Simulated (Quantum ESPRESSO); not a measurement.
# SrTiO3, cubic perovskite type, strained in the (001) plane: a series in biaxial strain in the plane, part 5 of 8

Wanted: a table for SrTiO3, cubic perovskite type, strained in the (001) plane against biaxial strain in the plane, and what can be fitted to it.

Quantum ESPRESSO 7.5; plane-wave DFT, PBE, GBRV ultrasoft pseudopotentials.

So far. Step 2 (Relaxing cell and ions of the reference):  The last row is no step: it is a fresh SCF in the final cell with a new plane-wave basis, +0 meV from the row before. Step 3 (Relaxing cell and ions, -4 %):  The last row is no step: it is a fresh SCF in the final cell with a new plane-wave basis, -2 meV from the row before.

## 6. Variable-cell relaxation, -3 %

Input file m1.relax.in:

```
&control
  prefix = 'm1.relax'
  outdir = './out'
  pseudo_dir = './pseudo'
  nstep = 40
  forc_conv_thr = 0.001
  calculation = 'vc-relax'
/
&system
  ibrav = 0
  nat = 5
  ntyp = 3
  ecutwfc = 50
  ecutrho = 250
  occupations = 'fixed'
/
&electrons
  conv_thr = 1e-10
  mixing_beta = 0.6
  electron_maxstep = 120
/
&ions
/
&cell
  cell_dofree = 'z'
  press_conv_thr = 0.3
/
ATOMIC_SPECIES
  Sr  87.6200  sr_pbe_v1.uspp.F.UPF
  O   15.9990  o_pbe_v1.2.uspp.F.UPF
  Ti  47.8670  ti_pbe_v1.4.uspp.F.UPF
CELL_PARAMETERS angstrom
  3.81871895990000 0.00000000000000 0.00000000000000
  0.00000000000000 3.81871895990000 0.00000000000000
  0.00000000000000 0.00000000000000 3.93682367000000
ATOMIC_POSITIONS crystal
  Sr  0.000000000000 0.000000000000 0.000000000000
  O   0.500000000000 0.500000000000 0.000000000000
  Ti  0.500000000000 0.500000000000 0.500000000000
  O   0.500000000000 0.000000000000 0.500000000000
  O   0.000000000000 0.500000000000 0.500000000000
K_POINTS automatic
  6 6 6 0 0 0
```

The run is started by

```sh
$ OMP_NUM_THREADS=1 mpirun -n 4 pw.x -nk 4 -in m1.relax.in > m1.relax.out
```

The log of the run:

```text
[banner, memory and clock lines left out]
Program PWSCF v.7.5 starts
[...]
Message from routine setup:
[...]
number of electrons       =        40.00
     number of Kohn-Sham states=           20
     kinetic-energy cutoff     =      50.0000  Ry
     charge density cutoff     =     250.0000  Ry
[...]
number of k points=    40
[...]
Dense  grid:    25909 G-vectors     FFT dimensions: (  40,  40,  40)
[...]
negative rho (up, down):  6.723E-02 0.000E+00
     Starting wfcs are   35 randomized atomic wfcs
[...]
negative rho (up, down):  6.609E-02 0.000E+00
[...]
estimated scf accuracy    <       0.98781882 Ry
[...]
negative rho (up, down):  6.632E-02 0.000E+00
[...]
estimated scf accuracy    <       3.83139003 Ry
[...]
negative rho (up, down):  6.744E-02 0.000E+00
[...]
estimated scf accuracy    <       0.12285990 Ry
[...]
negative rho (up, down):  6.824E-02 0.000E+00
[...]
estimated scf accuracy    <       0.04654720 Ry
[...]
negative rho (up, down):  6.844E-02 0.000E+00
[...]
estimated scf accuracy    <       0.00117504 Ry
[...]
negative rho (up, down):  6.839E-02 0.000E+00
[...]
estimated scf accuracy    <       0.00085352 Ry
[...]
negative rho (up, down):  6.836E-02 0.000E+00
[...]
estimated scf accuracy    <       0.00004663 Ry
[...]
negative rho (up, down):  6.835E-02 0.000E+00
[...]
estimated scf accuracy    <       0.00002661 Ry
[...]
negative rho (up, down):  6.834E-02 0.000E+00
[...]
estimated scf accuracy    <       0.00001209 Ry
[...]
negative rho (up, down):  6.834E-02 0.000E+00
[...]
estimated scf accuracy    <       0.00000047 Ry
[...]
negative rho (up, down):  6.834E-02 0.000E+00
[...]
estimated scf accuracy    <       0.00000029 Ry
[...]
negative rho (up, down):  6.833E-02 0.000E+00
[...]
estimated scf accuracy    <       0.00000003 Ry
[...]
negative rho (up, down):  6.833E-02 0.000E+00
[...]
estimated scf accuracy    <       0.00000002 Ry
[...]
negative rho (up, down):  6.833E-02 0.000E+00
[...]
estimated scf accuracy    <          7.4E-09 Ry
[...]
negative rho (up, down):  6.833E-02 0.000E+00
[...]
estimated scf accuracy    <          1.1E-10 Ry
[...]
negative rho (up, down):  6.833E-02 0.000E+00
[...]
estimated scf accuracy    <          5.3E-10 Ry
[...]
negative rho (up, down):  6.833E-02 0.000E+00
[...]
estimated scf accuracy    <          3.2E-10 Ry
[...]
negative rho (up, down):  6.833E-02 0.000E+00
[...]
highest occupied level (ev):    10.6401
!    total energy              =    -287.00295011 Ry
     estimated scf accuracy    <          4.1E-13 Ry
[...]
one-electron contribution =     -73.23627592 Ry
     hartree contribution      =      59.92219566 Ry
     xc contribution           =     -58.62014328 Ry
     ewald contribution        =    -215.06872657 Ry
     convergence has been achieved in  18 iterations
     negative rho (up, down):  6.833E-02 0.000E+00
[...]
Total force =     0.000000     Total SCF correction =     0.000000
[...]
negative rho (up, down):  6.833E-02 0.000E+00
[...]
negative rho (up, down):  6.814E-02 0.000E+00
[...]
negative rho (up, down):  6.816E-02 0.000E+00
[...]
estimated scf accuracy    <       0.00007437 Ry
[...]
negative rho (up, down):  6.817E-02 0.000E+00
[...]
estimated scf accuracy    <       0.00002447 Ry
[...]
negative rho (up, down):  6.816E-02 0.000E+00
[...]
estimated scf accuracy    <       0.00001364 Ry
[...]
negative rho (up, down):  6.816E-02 0.000E+00
[...]
estimated scf accuracy    <       0.00000084 Ry
[...]
negative rho (up, down):  6.815E-02 0.000E+00
[...]
estimated scf accuracy    <       0.00000005 Ry
[...]
negative rho (up, down):  6.814E-02 0.000E+00
[...]
estimated scf accuracy    <          6.6E-09 Ry
[...]
negative rho (up, down):  6.814E-02 0.000E+00
[...]
estimated scf accuracy    <          8.0E-10 Ry
[...]
negative rho (up, down):  6.814E-02 0.000E+00
[...]
highest occupied level (ev):    10.4954
!    total energy              =    -287.00434163 Ry
     estimated scf accuracy    <          3.9E-11 Ry
[...]
one-electron contribution =     -74.45750378 Ry
     hartree contribution      =      60.26781022 Ry
     xc contribution           =     -58.58465100 Ry
     ewald contribution        =    -214.22999708 Ry
     convergence has been achieved in   8 iterations
     negative rho (up, down):  6.814E-02 0.000E+00
[...]
Total force =     0.000000     Total SCF correction =     0.000000
[...]
negative rho (up, down):  6.814E-02 0.000E+00
[...]
negative rho (up, down):  6.797E-02 0.000E+00
[...]
negative rho (up, down):  6.798E-02 0.000E+00
[...]
estimated scf accuracy    <       0.00004021 Ry
[...]
negative rho (up, down):  6.799E-02 0.000E+00
[...]
estimated scf accuracy    <       0.00000653 Ry
[...]
negative rho (up, down):  6.799E-02 0.000E+00
[...]
estimated scf accuracy    <       0.00000382 Ry
[...]
negative rho (up, down):  6.798E-02 0.000E+00
[...]
estimated scf accuracy    <       0.00000027 Ry
[...]
negative rho (up, down):  6.798E-02 0.000E+00
[...]
estimated scf accuracy    <       0.00000005 Ry
[...]
negative rho (up, down):  6.797E-02 0.000E+00
[...]
estimated scf accuracy    <          4.6E-09 Ry
[...]
negative rho (up, down):  6.797E-02 0.000E+00
[...]
estimated scf accuracy    <          1.3E-09 Ry
[...]
negative rho (up, down):  6.797E-02 0.000E+00
[...]
estimated scf accuracy    <          2.2E-10 Ry
[...]
negative rho (up, down):  6.797E-02 0.000E+00
[...]
estimated scf accuracy    <          1.2E-11 Ry
[...]
negative rho (up, down):  6.797E-02 0.000E+00
[...]
estimated scf accuracy    <          7.1E-12 Ry
[...]
negative rho (up, down):  6.797E-02 0.000E+00
[...]
estimated scf accuracy    <          2.8E-12 Ry
[...]
negative rho (up, down):  6.797E-02 0.000E+00
[...]
highest occupied level (ev):    10.3876
!    total energy              =    -287.00468835 Ry
     estimated scf accuracy    <          1.2E-13 Ry
[...]
one-electron contribution =     -75.38547287 Ry
     hartree contribution      =      60.53529085 Ry
     xc contribution           =     -58.55886369 Ry
     ewald contribution        =    -213.59564264 Ry
     convergence has been achieved in  12 iterations
     negative rho (up, down):  6.797E-02 0.000E+00
[...]
Total force =     0.000000     Total SCF correction =     0.000000
[...]
negative rho (up, down):  6.797E-02 0.000E+00
[...]
negative rho (up, down):  6.795E-02 0.000E+00
[...]
negative rho (up, down):  6.795E-02 0.000E+00
[...]
estimated scf accuracy    <       0.00000047 Ry
[...]
negative rho (up, down):  6.795E-02 0.000E+00
[...]
estimated scf accuracy    <       0.00000007 Ry
[...]
negative rho (up, down):  6.795E-02 0.000E+00
[...]
estimated scf accuracy    <       0.00000004 Ry
[...]
negative rho (up, down):  6.795E-02 0.000E+00
[...]
estimated scf accuracy    <          2.4E-09 Ry
[...]
negative rho (up, down):  6.795E-02 0.000E+00
[...]
estimated scf accuracy    <          6.6E-10 Ry
[...]
negative rho (up, down):  6.795E-02 0.000E+00
[...]
estimated scf accuracy    <          4.4E-11 Ry
[...]
negative rho (up, down):  6.795E-02 0.000E+00
[...]
estimated scf accuracy    <          2.6E-11 Ry
[...]
negative rho (up, down):  6.795E-02 0.000E+00
[...]
highest occupied level (ev):    10.3760
!    total energy              =    -287.00469194 Ry
     estimated scf accuracy    <          1.8E-13 Ry
[...]
one-electron contribution =     -75.48682525 Ry
     hartree contribution      =      60.56475230 Ry
     xc contribution           =     -58.55610644 Ry
     ewald contribution        =    -213.52651256 Ry
     convergence has been achieved in   8 iterations
     negative rho (up, down):  6.795E-02 0.000E+00
[...]
Total force =     0.000000     Total SCF correction =     0.000000
[...]
negative rho (up, down):  6.795E-02 0.000E+00
[...]
number of electrons       =        40.00
     number of Kohn-Sham states=           20
     kinetic-energy cutoff     =      50.0000  Ry
     charge density cutoff     =     250.0000  Ry
[...]
number of k points=    40
[...]
Dense  grid:    26359 G-vectors     FFT dimensions: (  40,  40,  40)
[...]
negative rho (up, down):  6.684E-02 0.000E+00
     Starting wfcs are   35 randomized atomic wfcs
[...]
negative rho (up, down):  6.538E-02 0.000E+00
[...]
estimated scf accuracy    <       0.93569151 Ry
[...]
negative rho (up, down):  6.576E-02 0.000E+00
[...]
estimated scf accuracy    <       3.44947673 Ry
[...]
negative rho (up, down):  6.708E-02 0.000E+00
[...]
estimated scf accuracy    <       0.13193631 Ry
[...]
negative rho (up, down):  6.793E-02 0.000E+00
[...]
estimated scf accuracy    <       0.05152730 Ry
[...]
negative rho (up, down):  6.810E-02 0.000E+00
[...]
estimated scf accuracy    <       0.00175140 Ry
[...]
negative rho (up, down):  6.804E-02 0.000E+00
[...]
estimated scf accuracy    <       0.00129507 Ry
[...]
negative rho (up, down):  6.800E-02 0.000E+00
[...]
estimated scf accuracy    <       0.00013003 Ry
[...]
negative rho (up, down):  6.798E-02 0.000E+00
[...]
estimated scf accuracy    <       0.00003782 Ry
[...]
negative rho (up, down):  6.797E-02 0.000E+00
[...]
estimated scf accuracy    <       0.00001879 Ry
[...]
negative rho (up, down):  6.796E-02 0.000E+00
[...]
estimated scf accuracy    <       0.00000002 Ry
[...]
negative rho (up, down):  6.796E-02 0.000E+00
[...]
estimated scf accuracy    <       0.00000046 Ry
[...]
negative rho (up, down):  6.795E-02 0.000E+00
[...]
estimated scf accuracy    <       0.00000008 Ry
[...]
negative rho (up, down):  6.795E-02 0.000E+00
[...]
estimated scf accuracy    <          4.0E-10 Ry
[...]
negative rho (up, down):  6.795E-02 0.000E+00
[...]
estimated scf accuracy    <          5.8E-10 Ry
[...]
negative rho (up, down):  6.795E-02 0.000E+00
[...]
estimated scf accuracy    <          2.6E-11 Ry
[...]
negative rho (up, down):  6.795E-02 0.000E+00
[...]
highest occupied level (ev):    10.3759
!    total energy              =    -287.00481414 Ry
     estimated scf accuracy    <          9.3E-13 Ry
[...]
one-electron contribution =     -75.48696367 Ry
     hartree contribution      =      60.56480298 Ry
     xc contribution           =     -58.55614090 Ry
     ewald contribution        =    -213.52651255 Ry
     convergence has been achieved in  16 iterations
     negative rho (up, down):  6.795E-02 0.000E+00
[...]
Total force =     0.000000     Total SCF correction =     0.000000
[...]
negative rho (up, down):  6.795E-02 0.000E+00
[...]
```

Elapsed: 57 s, on 4 MPI ranks of Intel Xeon at 2.70GHz, shared host; peak memory 0.41 GiB; 3.8 min of CPU time.

Step by step:

| step | energy less that of the first step (eV) | largest force (eV/Å) | volume (Å³) |
| --- | --- | --- | --- |
| 1 | 0.0000 | 0.0000 | 57.41 |
| 2 | -0.0189 | 0.0000 | 58.05 |
| 3 | -0.0236 | 0.0000 | 58.54 |
| 4 | -0.0237 | 0.0000 | 58.60 |
| 5 | -0.0254 | 0.0000 | 58.60 |

| conventional cell, symmetrised | before | after | change |
| --- | --- | --- | --- |
| a (Å) | 3.819 | 3.819 | +0.0 % |
| b (Å) | 3.819 | 3.819 | +0.0 % |
| c (Å) | 3.937 | 4.018 | +2.1 % |
| volume (Å³/atom) | 11.48 | 11.72 | +2.1 % |

The relaxed structure:

```cif
data_structure
_symmetry_space_group_name_H-M 'P 1'
_symmetry_Int_Tables_number 1
_cell_length_a 3.8187
_cell_length_b 3.8187
_cell_length_c 4.0183
_cell_angle_alpha 90.000
_cell_angle_beta 90.000
_cell_angle_gamma 90.000
_cell_volume 58.60
loop_
_atom_site_label
_atom_site_type_symbol
_atom_site_fract_x
_atom_site_fract_y
_atom_site_fract_z
_atom_site_occupancy
Sr1 Sr 0.00000 0.00000 0.00000 1
O2 O 0.50000 0.50000 0.00000 1
Ti3 Ti 0.50000 0.50000 0.50000 1
O4 O 0.50000 0.00000 0.50000 1
O5 O 0.00000 0.50000 0.50000 1
```

 The last row is no step: it is a fresh SCF in the final cell with a new plane-wave basis, -2 meV from the row before.

Read from the output:

| Quantity | Value |
| --- | --- |
| free energy | -3904.8994 eV |
| valence top, on the run's zero | 10.38 eV |

## 7. SCF with pw.x, -3 %

Input file m1.scf.in:

```
&control
  prefix = 'm1.scf'
  outdir = './out'
  pseudo_dir = './pseudo'
  calculation = 'scf'
  tprnfor = .true.
/
&system
  ibrav = 0
  nat = 5
  ntyp = 3
  ecutwfc = 40
  ecutrho = 200
  occupations = 'fixed'
  nbnd = 24
/
&electrons
  conv_thr = 1e-09
  mixing_beta = 0.6
  electron_maxstep = 120
/
ATOMIC_SPECIES
  Sr  87.6200  sr_pbe_v1.uspp.F.UPF
  O   15.9990  o_pbe_v1.2.uspp.F.UPF
  Ti  47.8670  ti_pbe_v1.4.uspp.F.UPF
CELL_PARAMETERS angstrom
  3.81871896000000 0.00000000000000 0.00000000000000
  0.00000000000000 3.81871896000000 0.00000000000000
  0.00000000000000 0.00000000000000 4.01826772400000
ATOMIC_POSITIONS crystal
  Sr  0.000000000000 0.000000000000 0.000000000000
  O   0.500000000000 0.500000000000 0.000000000000
  Ti  0.500000000000 0.500000000000 0.500000000000
  O   0.500000000000 0.000000000000 0.500000000000
  O   0.000000000000 0.500000000000 0.500000000000
K_POINTS automatic
  6 6 6 0 0 0
```

The run is started by

```sh
$ OMP_NUM_THREADS=1 mpirun -n 4 pw.x -nk 4 -in m1.scf.in > m1.scf.out
```

The log of the run:

```text
[banner, memory and clock lines left out]
Program PWSCF v.7.5 starts
[...]
Message from routine setup:
[...]
number of electrons       =        40.00
     number of Kohn-Sham states=           24
     kinetic-energy cutoff     =      40.0000  Ry
     charge density cutoff     =     200.0000  Ry
[...]
number of k points=    40
[...]
Dense  grid:    18863 G-vectors     FFT dimensions: (  36,  36,  36)
[...]
negative rho (up, down):  6.431E-02 0.000E+00
     Starting wfcs are   35 randomized atomic wfcs
[...]
negative rho (up, down):  6.326E-02 0.000E+00
[...]
estimated scf accuracy    <       0.95912566 Ry
[...]
negative rho (up, down):  6.332E-02 0.000E+00
[...]
estimated scf accuracy    <       4.46890596 Ry
[...]
negative rho (up, down):  6.446E-02 0.000E+00
[...]
estimated scf accuracy    <       0.18190955 Ry
[...]
negative rho (up, down):  6.524E-02 0.000E+00
[...]
estimated scf accuracy    <       0.04759359 Ry
[...]
negative rho (up, down):  6.539E-02 0.000E+00
[...]
estimated scf accuracy    <       0.00027676 Ry
[...]
negative rho (up, down):  6.536E-02 0.000E+00
[...]
estimated scf accuracy    <       0.00025703 Ry
[...]
negative rho (up, down):  6.535E-02 0.000E+00
[...]
estimated scf accuracy    <       0.00001056 Ry
[...]
negative rho (up, down):  6.535E-02 0.000E+00
[...]
estimated scf accuracy    <       0.00000566 Ry
[...]
negative rho (up, down):  6.535E-02 0.000E+00
[...]
estimated scf accuracy    <       0.00000102 Ry
[...]
negative rho (up, down):  6.535E-02 0.000E+00
[...]
estimated scf accuracy    <          8.1E-09 Ry
[...]
negative rho (up, down):  6.535E-02 0.000E+00
[...]
estimated scf accuracy    <          1.5E-09 Ry
[...]
negative rho (up, down):  6.535E-02 0.000E+00
[...]
highest occupied, lowest unoccupied level (ev):    10.3768   12.1877
!    total energy              =    -287.00370357 Ry
     estimated scf accuracy    <          1.4E-11 Ry
[...]
one-electron contribution =     -75.48621771 Ry
     hartree contribution      =      60.56498976 Ry
     xc contribution           =     -58.55596309 Ry
     ewald contribution        =    -213.52651254 Ry
     convergence has been achieved in  12 iterations
     negative rho (up, down):  6.535E-02 0.000E+00
[...]
Total force =     0.000000     Total SCF correction =     0.000000
[...]
```

Elapsed: 9.6 s, on 4 MPI ranks; peak memory 0.33 GiB.

Numbers from this step:

| Item | Value |
| --- | --- |
| free energy | -3904.8843 eV |
| conduction bottom, on the run's zero | 12.19 eV |
| gap by band count | 1.811 eV |

## 8. Complex bands with pwcond.x, -3 %

Input file m1.cbs.in:

```
&inputcond
  outdir = './out'
  prefixl = 'm1.scf'
  band_file = 'm1.cbs'
  ikind = 0
  ewind = 4.0
  epsproj = 1e-05
  nz1 = 7
  energy0 = 4.5
  denergy = -0.1
/
3
  0.00000000 0.00000000 1.00000000
  0.50000000 0.00000000 1.00000000
  0.50000000 0.50000000 1.00000000
56
```

The run is started by

```sh
$ OMP_NUM_THREADS=1 mpirun -n 4 pwcond.x -in m1.cbs.in > m1.cbs.out
```

The log of the run:

```text
[banner, memory and clock lines left out]
Program PWCOND v.7.5 starts
[citation notice left out]

[...]
./out/m1.scf.save/

[...]
negative rho (up, down):  6.535E-02 0.000E+00
     Reading collected, re-writing distributed wavefunctions

===== INPUT FILE containing the left lead =====

     GEOMETRY:

     lattice parameter (alat)  =       7.2163  a.u.
     the volume                =     395.4311 (a.u.)^3
     the cross section         =      52.0755 (a.u.)^2
     l of the unit cell        =       1.0523 (alat)
[...]
Right moving states:
   k1(2pi/a)   k2(2pi/a)   E-Ef (eV)
   0.2199274  -0.0000000  -0.9000000
   0.2199274  -0.0000000  -0.9000000
 Left moving states:
   k1(2pi/a)   k2(2pi/a)   E-Ef (eV)
  -0.2199274  -0.0000000  -0.9000000
  -0.2199274  -0.0000000  -0.9000000

---  E-Ef =   -1.0000000  k =    0.5000000   0.5000000
---  ie =         56  ik =          3
 Nchannels of the left tip =            2
 Right moving states:
   k1(2pi/a)   k2(2pi/a)   E-Ef (eV)
   0.1951211  -0.0000000  -1.0000000
   0.1951211  -0.0000000  -1.0000000
 Left moving states:
   k1(2pi/a)   k2(2pi/a)   E-Ef (eV)
  -0.1951212  -0.0000000  -1.0000000
  -0.1951212  -0.0000000  -1.0000000

[...]
```

Elapsed: 2.7 min, on 4 MPI ranks; peak memory 0.31 GiB; 11 min of CPU time.

K across = (0, 0) in the cell's reciprocal vectors; values within 0.0025 1/Å of each other count once, columns are sorted by size at each energy, a dash where no further value was kept. Im kz of the slowest decaying states against energy, zero at the highest filled level of the SCF mesh:

| energy (eV) | decay 1 (Å⁻¹) | decay 2 (Å⁻¹) | decay 3 (Å⁻¹) |
| --- | --- | --- | --- |
| -1.00 | 0.206 | 0.312 | 0.53 |
| -0.70 | 0.324 | 0.384 | 0.556 |
| -0.50 | 0.409 | 0.416 | 0.565 |
| -0.20 | 0.129 | 0.208 | 0.452 |
| 0.00 | 0.166 | 0.252 | 0.469 |
| 0.30 | 0.203 | 0.276 | 0.488 |
| 0.60 | 0.228 | 0.276 | 0.501 |
| 0.80 | 0.241 | 0.268 | 0.506 |
| 1.10 | 0.243 | 0.254 | 0.511 |
| 1.40 | 0.198 | 0.262 | 0.511 |
| 1.60 | 0.148 | 0.265 | 0.51 |
| 1.90 | 0.266 | 0.504 | 0.575 |
| 2.10 | 0.265 | 0.326 | 0.499 |
| 2.40 | 0.259 | 0.488 | 0.56 |
| 2.70 | 0.248 | 0.473 | 0.547 |
| 2.90 | 0.238 | 0.462 | 0.538 |
| 3.20 | 0.218 | 0.441 | 0.521 |
| 3.50 | 0.189 | 0.415 | 0.502 |
| 3.70 | 0.162 | 0.177 | 0.395 |
| 4.00 | 0.097 | 0.276 | 0.358 |
| 4.20 | 0.321 | 0.326 | 0.441 |
| 4.50 | 0.245 | 0.376 | 0.404 |

(Part 5 of 8 ends here.)

[Logs are printed without paths, hosts, clocks, repeated set-up lines and the standing remarks that a program may print on its own settings, such as how far it seeks lower states.]

[Hosts, paths, dates, database ids (printed as entryN), source tags and the programs' standing remarks are cut or masked in the printed files.]

[Maps of the electrostatic potential energy from the unnamed code leave out the sawtooth potential of an applied field or a dipole correction, so their vacuum need not be flat; planar profiles and work functions include it.]
